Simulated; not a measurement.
# La on W(110): change of the work function, part 2 of 5

How does one ordered layer of La (top site) change the work function of W(110), and what dipole does each adsorbate carry?

Plane-wave DFT, PBE, built-in PAW (the session's first sound run).

So far, work function, upper face (eV): step 2 (the clean slab) 4.84.

**3. Adsorbate added**

System of this step: LaW16 (La/W(110)). The cell holds 17 atoms: 16 W and 1 La. Cell: a = 5.473 Å, b = 5.473 Å, c = 28.573 Å, α = 90.0°, β = 90.0°, γ = 70.5°. Vacuum lies along c.

The clean slab as it ended is repeated in the plane and the adsorbate is set on one face; the cell's size fixes the coverage, and the k-mesh shrinks with it to keep the sampling density about even. Adsorbate and upper layers relax, since the dipole depends on the height.

File input.yaml:

```yaml
crystal:
  lattice:
    - [4.468914857, -3.16, 0.0]
    - [4.468914857, 3.16, 0.0]
    - [0.0, 0.0, 28.5734615893]
  atoms:
    - { symbol: W, position: [0.0, 0.0, 0.3149775876] }
    - { symbol: W, position: [0.25, 0.25, 0.3931780332] }
    - { symbol: W, position: [0.0, 0.0, 0.4727041091] }
    - { symbol: W, position: [0.25, 0.25, 0.549424561] }
    - { symbol: W, position: [0.0, 0.5, 0.3149775876] }
    - { symbol: W, position: [0.25, 0.75, 0.3931780332] }
    - { symbol: W, position: [0.0, 0.5, 0.4727041091] }
    - { symbol: W, position: [0.25, 0.75, 0.549424561] }
    - { symbol: W, position: [0.5, 0.0, 0.3149775876] }
    - { symbol: W, position: [0.75, 0.25, 0.3931780332] }
    - { symbol: W, position: [0.5, 0.0, 0.4727041091] }
    - { symbol: W, position: [0.75, 0.25, 0.549424561] }
    - { symbol: W, position: [0.5, 0.5, 0.3149775876] }
    - { symbol: W, position: [0.75, 0.75, 0.3931780332] }
    - { symbol: W, position: [0.5, 0.5, 0.4727041091] }
    - { symbol: W, position: [0.75, 0.75, 0.549424561] }
    - { symbol: La, position: [0.25, 0.25, 0.6850224124] }
kpoints:
  mp_grid: { grid: [6, 6, 1] }
hamiltonian:
  xc: pbe
scf:
  occupations: { method: fermi_dirac, width: 0.1 }
  convergence: { dr2_threshold: 1.0e-08 }
efield:
  axis: 3
  dipole_correction: true
  ramp_position: 0.97
  ramp_width: 0.06
relax:
  f_tol: 0.02
  max_steps: 60
  constraints: [{ sites: [0, 1, 4, 5, 8, 9, 12, 13] }]
output:
  bader: true
  dos: { projected: true, e_range: [-8, 4] }
  write_potential: true
  write_density: true
  volumetric_format: npy
  elf: true
```

Run with:

```sh
$ dft run input.yaml --threads 4 --pin off --max-ram 6144MiB --backend cpu --events-out ev --progress --plain --runs-dir out
```

Numbers of over 12 decimals in the logs are rounded to 6 here.

What it wrote:

```text
La: projections on atomic orbitals take those of the free atom [Kr 4d10] 4f0 5s2 5p6 5d1 6s2, of charge +0.00 (hamiltonian.pseudopotentials.projection_atoms); the dataset's partial waves leave at most 1.9e-5 of an orbital's norm unspanned inside its sphere
[...]
Crystal: 17 atoms, lattice volume = 807.016 Å³
Basis set: ecut = 420 eV, 15743 PW (Γ), exchange–correlation on 80×80×384 points (8 copies of the dense FFT grid, shifted against one another)
Bands: 141, of which v1, the nominal top of the filled ones, is band 118 counted from 1 (117 counted from 0)
Symmetry: 4 space group operations
[...]
k-points: 13 of 36
[...]
SCF iter   1: F=—  HF=-172396.969140 eV  |F-HF|=—  |Δ(HF+E_count)|=         —  Δρ=8.56e-2  dr2=4.90e2  ethr=1.77e-3  p=0.569 e·Å  D=1.28e-1 V/Å  ΔV_dip=-3.65 eV  dr2_dipole=2.96e2  V_vac-E_F(+/−)=2.11/5.75 eV  ⟨swp⟩=9.9  Hψ=9262  notcnv=0
[...]
SCF iter  18: F=-172394.433356 eV  HF=-172394.433356 eV  |F-HF|=7.86e-10  |Δ(HF+E_count)|=  5.53e-10  Δρ=2.73e-7  dr2=9.91e-10  ethr=4.26e-12  p=0.318 e·Å  D=7.13e-2 V/Å  ΔV_dip=-2.04 eV  dr2_dipole=2.90e-10  V_vac-E_F(+/−)=2.85/4.89 eV  ⟨swp⟩=10.4  Hψ=11972  notcnv=0
SCF 1 converged in 18 iterations: F = -172394.433356 eV  dr2 = 9.91e-10
[...]
relax step   1: F+E_penalty+E_count = -172394.43335617 eV  Δ(F+E_penalty+E_count) = +0.000e0 eV  max|allowed force component| = 1.701e0 eV/Å  Δτ_max = 0.0000 Å  (18 SCF iters, accepted)
[...]
SCF iter  11: F=-172394.845623 eV  HF=-172394.845623 eV  |F-HF|=5.15e-9  |Δ(HF+E_count)|=   1.52e-8  Δρ=5.49e-7  dr2=5.80e-9  ethr=4.26e-12  p=0.325 e·Å  D=7.28e-2 V/Å  ΔV_dip=-2.08 eV  dr2_dipole=1.14e-11  V_vac-E_F(+/−)=2.80/4.88 eV  ⟨swp⟩=10.2  Hψ=15373  notcnv=0
SCF 2 converged in 11 iterations: F = -172394.845623 eV  dr2 = 5.80e-9
relax step   2: F+E_penalty+E_count = -172394.84562282 eV  Δ(F+E_penalty+E_count) = -4.123e-1 eV  max|allowed force component| = 1.972e0 eV/Å  Δτ_max = 0.1948 Å  (11 SCF iters, accepted)
SCF iter   1: F=—  HF=-172395.296756 eV  |F-HF|=—  |Δ(HF+E_count)|=         —  Δρ=3.31e-3  dr2=4.53e-1  ethr=1.42e-3  p=0.325 e·Å  D=7.28e-2 V/Å  ΔV_dip=-2.08 eV  dr2_dipole=6.11e-4  V_vac-E_F(+/−)=2.82/4.90 eV  ⟨swp⟩=4.0  Hψ=3511  notcnv=0
[...]
SCF iter  11: F=-172395.257766 eV  HF=-172395.257766 eV  |F-HF|=1.01e-8  |Δ(HF+E_count)|=   2.71e-8  Δρ=6.54e-7  dr2=8.62e-9  ethr=4.26e-12  p=0.336 e·Å  D=7.54e-2 V/Å  ΔV_dip=-2.15 eV  dr2_dipole=4.70e-11  V_vac-E_F(+/−)=2.73/4.89 eV  ⟨swp⟩=10.2  Hψ=14990  notcnv=0
SCF 3 converged in 11 iterations: F = -172395.257766 eV  dr2 = 8.62e-9
relax step   3: F+E_penalty+E_count = -172395.25776613 eV  Δ(F+E_penalty+E_count) = -4.121e-1 eV  max|allowed force component| = 2.184e0 eV/Å  Δτ_max = 0.1928 Å  (11 SCF iters, accepted)
[... from here on, the SCF cycles and remarks between the steps are left out ...]
relax step   4: F+E_penalty+E_count = -172395.65795760 eV  Δ(F+E_penalty+E_count) = -4.002e-1 eV  max|allowed force component| = 2.291e0 eV/Å  Δτ_max = 0.1954 Å  (12 SCF iters, accepted)
relax step   5: F+E_penalty+E_count = -172396.12706363 eV  Δ(F+E_penalty+E_count) = -4.691e-1 eV  max|allowed force component| = 2.144e0 eV/Å  Δτ_max = 0.1933 Å  (12 SCF iters, accepted)
relax step   6: F+E_penalty+E_count = -172396.55804718 eV  Δ(F+E_penalty+E_count) = -4.310e-1 eV  max|allowed force component| = 1.571e0 eV/Å  Δτ_max = 0.1973 Å  (11 SCF iters, accepted)
relax step   7: F+E_penalty+E_count = -172396.82916967 eV  Δ(F+E_penalty+E_count) = -2.711e-1 eV  max|allowed force component| = 8.317e-1 eV/Å  Δτ_max = 0.1950 Å  (11 SCF iters, accepted)
relax step   8: F+E_penalty+E_count = -172396.96529989 eV  Δ(F+E_penalty+E_count) = -1.361e-1 eV  max|allowed force component| = 2.190e-1 eV/Å  Δτ_max = 0.2000 Å  (12 SCF iters, accepted)
relax step   9: F+E_penalty+E_count = -172396.97108831 eV  Δ(F+E_penalty+E_count) = -5.788e-3 eV  max|allowed force component| = 6.742e-2 eV/Å  Δτ_max = 0.0230 Å  (9 SCF iters, accepted)
relax step  10: F+E_penalty+E_count = -172396.97147514 eV  Δ(F+E_penalty+E_count) = -3.868e-4 eV  max|allowed force component| = 2.381e-2 eV/Å  Δτ_max = 0.0079 Å  (9 SCF iters, accepted)
SCF iter   1: F=—  HF=-172396.970821 eV  |F-HF|=—  |Δ(HF+E_count)|=         —  Δρ=1.30e-4  dr2=4.19e-4  ethr=1.22e-6  p=0.397 e·Å  D=8.90e-2 V/Å  ΔV_dip=-2.54 eV  dr2_dipole=7.91e-5  V_vac-E_F(+/−)=2.36/4.90 eV  ⟨swp⟩=2.2  Hψ=2922  notcnv=0
[...]
SCF iter   7: F=-172396.971563 eV  HF=-172396.971563 eV  |F-HF|=2.12e-9  |Δ(HF+E_count)|=   3.43e-9  Δρ=4.16e-7  dr2=3.64e-9  ethr=4.26e-12  p=0.397 e·Å  D=8.90e-2 V/Å  ΔV_dip=-2.54 eV  dr2_dipole=6.19e-11  V_vac-E_F(+/−)=2.36/4.90 eV  ⟨swp⟩=12.6  Hψ=14302  notcnv=0
SCF 11 converged in 7 iterations: F = -172396.971563 eV  dr2 = 3.64e-9
relax step  11: F+E_penalty+E_count = -172396.97156318 eV  Δ(F+E_penalty+E_count) = -8.804e-5 eV  max|allowed force component| = 8.500e-4 eV/Å  Δτ_max = 0.0024 Å  (7 SCF iters, accepted)
NSCF: frozen V_eff on 13 k-points
[...]
SCF converged after 7 iterations
Free energy (F): -172396.971563 eV
[...]
Internal energy: -172396.543948 eV  (E = F + TS)
E sigma→0 (E₀):  -172396.757756 eV
Entropy (-TS):   -0.427615 eV (-25.154 meV/atom)
Fermi energy:    5.422623 eV
Dipole field:    D = 0.089022 V/Å  (p = 0.397027 e·Å, saw-weighted, corrected)
Work function:   Φ+ = 2.3563 eV   Φ− = 4.9000 eV
[...]
--- Forces (eV/Å), atoms counted from 1 ---
  atom   1  W      0.01679177     0.00000000     0.31158999
  atom   2  W      0.00000000     0.00000000    -0.39124767
  atom   3  W     -0.00034216     0.00000000    -0.00035571
  atom   4  W      0.00000000     0.00000000    -0.00080864
  atom   5  W      0.00000000     0.00490156     0.41156931
  atom   6  W      0.00000000     0.00000000    -0.25238552
  atom   7  W      0.00000000    -0.00042059    -0.00044620
  atom   8  W      0.00000000     0.00000000     0.00020985
  atom   9  W      0.00000000    -0.00490156     0.41156931
  atom  10  W      0.00000000     0.00000000    -0.25238552
  atom  11  W      0.00000000     0.00042059    -0.00044620
  atom  12  W      0.00000000     0.00000000     0.00020985
  atom  13  W     -0.01679177     0.00000000     0.31158999
  atom  14  W      0.00000000     0.00000000    -0.54956915
  atom  15  W      0.00034216     0.00000000    -0.00035571
  atom  16  W      0.00000000     0.00000000     0.00084996
  atom  17  La     0.00000000     0.00000000     0.00038268
  max |Σ_I F_I| component: 2.93e-5 eV/Å
--- Band table (eV; the first three rows and the last of 13) ---
  k-point 0: bands = [... 114 lower, 5.7027, 5.9691, 6.0267, 6.2436, 6.2974, 6.3713, 6.3857, 6.4861, ... 19 higher]
  k-point 1: bands = [... 114 lower, 5.4758, 5.5651, 5.6931, 5.8722, 5.9889, 6.2440, 6.3606, 6.5466, ... 19 higher]
  k-point 2: bands = [... 114 lower, 4.9065, 5.0109, 5.3308, 5.4629, 5.5995, 5.8452, 6.0466, 6.1270, ... 19 higher]
  k-point 12: bands = [... 114 lower, 4.6843, 4.7048, 4.9021, 4.9461, 4.9651, 5.0350, 5.4438, 5.4485, ... 19 higher]
--- Relaxed structure (11 steps of the walk, 11 accepted, 0 SCFs on fresh bases) ---
  F+E_penalty+E_count = -172396.97156318 eV   max|allowed force component| = 8.500e-4 eV/Å
  atoms:
    - { symbol: W, position: [0.0, 0.0, 0.314978] }
    - { symbol: W, position: [0.250000, 0.250000, 0.393178] }
    - { symbol: W, position: [-0.00134648, -0.00134648, 0.472615] }
    - { symbol: W, position: [0.250000, 0.250000, 0.545932] }
    - { symbol: W, position: [0.0, 0.500000, 0.314978] }
    - { symbol: W, position: [0.250000, 0.750000, 0.393178] }
    - { symbol: W, position: [-0.00422547, 0.504225, 0.472364] }
    - { symbol: W, position: [0.250000, 0.750000, 0.551737] }
    - { symbol: W, position: [0.500000, 0.0, 0.314978] }
    - { symbol: W, position: [0.750000, 0.250000, 0.393178] }
    - { symbol: W, position: [0.504225, -0.00422547, 0.472364] }
    - { symbol: W, position: [0.750000, 0.250000, 0.551737] }
    - { symbol: W, position: [0.500000, 0.500000, 0.314978] }
    - { symbol: W, position: [0.750000, 0.750000, 0.393178] }
    - { symbol: W, position: [0.501346, 0.501346, 0.472615] }
    - { symbol: W, position: [0.750000, 0.750000, 0.552600] }
    - { symbol: La, position: [0.250000, 0.250000, 0.636632] }
--- Bader charges: 17 sites ---
  site symbol  charge [e]  shift [e]
     0      W     -0.0585     0.0000
     1      W      0.0399     0.0000
     2      W      0.0512     0.0000
     3      W     -0.4044     0.0002
     4      W     -0.0565     0.0000
     5      W      0.0499     0.0000
     6      W      0.0491     0.0000
     7      W     -0.2354     0.0000
     8      W     -0.0565     0.0000
     9      W      0.0498     0.0000
    10      W      0.0491     0.0000
    11      W     -0.2353     0.0000
    12      W     -0.0585     0.0000
    13      W      0.0562     0.0000
    14      W      0.0512     0.0000
    15      W     -0.1878     0.0000
    16     La      0.8964     0.0002
  estimated error of the sums over rays = 8.3e-4 e
```

Run time: 10 min. Hardware: 4 threads of Arm Neoverse V2, shared host; peak memory 3.3 GiB.

The steps of the relaxation:

```csv
step,energy less that of the first step (eV),largest force component (eV/Å)
1,0.0000,1.7008
2,-0.4123,1.9725
3,-0.8244,2.1843
4,-1.2246,2.2910
5,-1.6937,2.1443
6,-2.1247,1.5708
7,-2.3958,0.8317
8,-2.5319,0.2190
9,-2.5377,0.0674
10,-2.5381,0.0238
11,-2.5382,0.0008
```

The run keeps the 4 symmetry operations that it works with, so distortions that break them were not tested.

The atoms that moved most (Å):

```csv
atom,dx,dy,dz,length
La17,0.000,0.000,-1.383,1.383
W4,0.000,0.000,-0.100,0.100
W16,0.000,0.000,0.091,0.091
W12,0.000,0.000,0.066,0.066
W8,0.000,0.000,0.066,0.066
W7,0.000,0.027,-0.010,0.028
W11,0.000,-0.027,-0.010,0.028
W15,0.012,0.000,-0.003,0.012
```

This step gave:

* energy at zero smearing: -172396.7578 eV
* work function, upper face: 2.356 eV
* work function, lower face: 4.900 eV
* dipole along the normal: 0.3970 e·Å
* step between the vacuum levels: -2.544 eV

Running mean over 2.234 Å of the planar mean; the ramp of the sawtooth is left out. The electron's electrostatic potential energy less the Fermi level by z:

```csv
z (Å),electron's electrostatic potential energy less the Fermi level (eV)
4,4.90
5,4.89
6,4.75
7,3.29
8,-5.75
9,-12.2
10,-12.5
11,-12.7
12,-12.5
13,-12.5
14,-12.7
15,-12.5
16,-11.7
17,-5.21
18,-2.03
19,-1.25
20,1.23
21,2.15
22,2.32
23,2.35
24,2.35
25,2.36
```

The density of states has structure finer than the step of the table below, so its rows give means over 0.25 eV, whole bins alone (the curve runs from -8 to 1.17 eV). Peaks (eV: height): -3.100: 36.8, -2.950: 32.7, -2.800: 36.5, -2.710: 37.5, -2.470: 28.9, -1.980: 26.1, -1.500: 25.5.

The density of states by energy, zero at the Fermi level; means over each step:

```csv
energy (eV),density of states (states/eV a cell)
-7.75,0.934
-7.50,1.62
-7.25,2.05
-7.00,2.22
-6.75,2.24
-6.50,1.62
-6.25,4.05
-6.00,5.25
-5.75,10.5
-5.50,8.64
-5.25,10.8
-5.00,11.8
-4.75,12.8
-4.50,20.4
-4.25,14.2
-4.00,11.8
-3.75,9.32
-3.50,8.09
-3.25,20.0
-3.00,24.3
-2.75,26.3
-2.50,20.8
-2.25,20.4
-2.00,22.2
-1.75,22.3
-1.50,23.5
-1.25,16.1
-1.00,14.0
-0.75,10.9
-0.50,15.6
-0.25,12.6
0.00,13.7
0.25,12.3
0.50,15.0
0.75,16.0
1.00,22.6
```

Projected DOS per atom over height of the atomic layer and energy from the Fermi level. Layers: W4 W4 W4 W4 La from below.

Ten even steps from '0' (0.0 states/eV) to '9' (5.7 states/eV), each cell a mean:
```
11119
11113
10013
10012
10011
20011
31121
21121
21120
22220
12210
00000
11110
12210
01100
01100
01100
00000
00000
00000
00000
00000
```
Columns: height of the atomic layer (Å) from 9 to 18.2 (not evenly spaced); rows upwards: energy from the Fermi level (eV) from -7.96 to 1.15.

Electrostatic potential energy in the ca plane at fractional y = 0.250, with atoms of W and La within 0.2 Å of it. With pseudopotentials it is smooth inside the atoms' cores, unlike the true potential.

Ten even steps from '0' (-58 eV) to '9' (9 eV), each cell a mean:
```
88999877899988999887899999999999999999999999
99998533689999998643579999999999999999999999
99986200279999997300158999999999999999999999
99985100169999997200058999999999999999999999
99986200379999997300168999999999999999999999
99998534689999998643589999999999999999999999
88999878899988999888899999999999999999999999
88999988999988999988999988889999999999999999
89998766799999998766899865578999999999999999
99997311479999997312588632247899999999999999
99985100269999985100267426426899999999999999
99986100269999985100267425426899999999999999
99997311479999997312588632247899999999999999
89998766799999998766899865578999999999999999
88999988999988999988999988889999999999999999
```
Columns run along c (16.0 Å, from fractional 0.31 to 0.87 of the cell; values clipped at the 3rd and 97th percentile), rows up along a (5.5 Å). Atoms in or near the plane, at fractional coordinates: W at (0.39, 0.25), W at (0.55, 0.25), W at (0.39, 0.75), W at (0.55, 0.75), La at (0.64, 0.25).

ELF in the ca plane at fractional y = 0.250, with atoms of W and La within 0.2 Å of it. It is the smooth field of the valence electrons, not physical close to the nuclei.

Ten even steps from '0' (0.00) to '9' (0.83), each cell a mean:
```
44454333345444455333344311100001100000000000
44442476434433453367522321100000000000000000
44543766734544443676742233221100000000000000
44534823744544544741762233322100000000000000
44543766734543443676742233221100000000000000
44442476334433453367522321100000000000000000
44454333345444455334344311100001110000000000
44455444455444455434564224542111221100000000
44443354335444443354343479986322332210000000
44443688534543443687534797898533444310000000
44534834744544545735744861289633454321000000
44534834744544545735744861289633454321000000
44443687534543443687534797898533444310000000
44443354335444443344344479985322332210000000
44455444455444455434565224542111221100000000
```
Columns run along c (16.0 Å, from fractional 0.31 to 0.87 of the cell), rows up along a (5.5 Å). Atoms in or near the plane, at fractional coordinates: W at (0.39, 0.25), W at (0.55, 0.25), W at (0.39, 0.75), W at (0.55, 0.75), La at (0.64, 0.25).

Valence density in the ca plane at fractional y = 0.250, with atoms of W and La within 0.2 Å of it. It is the smooth field of the valence electrons, not physical close to the nuclei.

Ten even steps from '0' (0.0 e/Å³) to '9' (5.0 e/Å³), each cell a mean:
```
00000011000000000011000000000000000000000000
00000244200000000145200000000000000000000000
00001699510000001499720000000000000000000000
00002899720000001698930000000000000000000000
00001699510000001499720000000000000000000000
00000244200000000144200000000000000000000000
00000011000000000011000000000000000000000000
00000000000000000000000000000000000000000000
00000122100000000122100012110000000000000000
00001487310000001587310123321000000000000000
00002899610000003899611232331000000000000000
00002799610000003899611232331000000000000000
00001477310000001487310123321000000000000000
00000122100000000122100011110000000000000000
00000000000000000000000000000000000000000000
```
Columns run along c (16.0 Å, from fractional 0.31 to 0.87 of the cell), rows up along a (5.5 Å). Atoms in or near the plane, at fractional coordinates: W at (0.39, 0.25), W at (0.55, 0.25), W at (0.39, 0.75), W at (0.55, 0.75), La at (0.64, 0.25).

The relaxation took 11 steps and lowered the energy by 2.5 eV; the largest force on the free atoms ends at 8.5e-4 eV/Å.

By hand: a sheet of dipoles makes a step −p/(ε₀A) in the electron's potential. With e/ε₀ = 180.95 V·Å, p = 0.3970 e·Å and A = 28.24 Å², that is −180.95 × (0.3970) / 28.24 = -2.544 eV, and the two vacuum levels of the run differ by -2.544 eV.

The covered face has 2.36 eV, -2.49 eV against the clean one; the bare back face has moved by +0.00 eV, a measure of how thin the slab is.

**4. Work function against coverage**

This step: plane-wave DFT, PBE, built-in PAW; work function against coverage.

The runs are now put side by side.

Numbers from this step:

```
work function of the clean face     : 4.845 eV
largest change of the work function : -2.488 eV
```

Table of work function of the covered face by coverage:

```csv
coverage (adsorbates/nm²),work function of the covered face (eV)
0.00,4.84
3.54,2.36
```

The dipole per adsorbate comes from the change of the cell's dipole. Coverage, by row:

```csv
coverage (1/nm²),coverage (ML),work function (eV),change (eV),"dipole per adsorbate, positive end outwards (debye)",mean height of the added atoms over the highest substrate atom (Å)
3.541,0.25,2.356,-2.488,1.866,2.401
```

[end of part 2 of 5]

[Logs are printed without paths, hosts, clocks, repeated set-up lines and the standing remarks that a program may print on its own settings, such as how far it seeks lower states.]

[Hosts, paths, dates, database ids (printed as entryN), source tags and the programs' standing remarks are cut or masked in the printed files.]

[Maps of the electrostatic potential energy from the program leave out the sawtooth potential of an applied field or a dipole correction, so their vacuum need not be flat; planar profiles and work functions include it.]
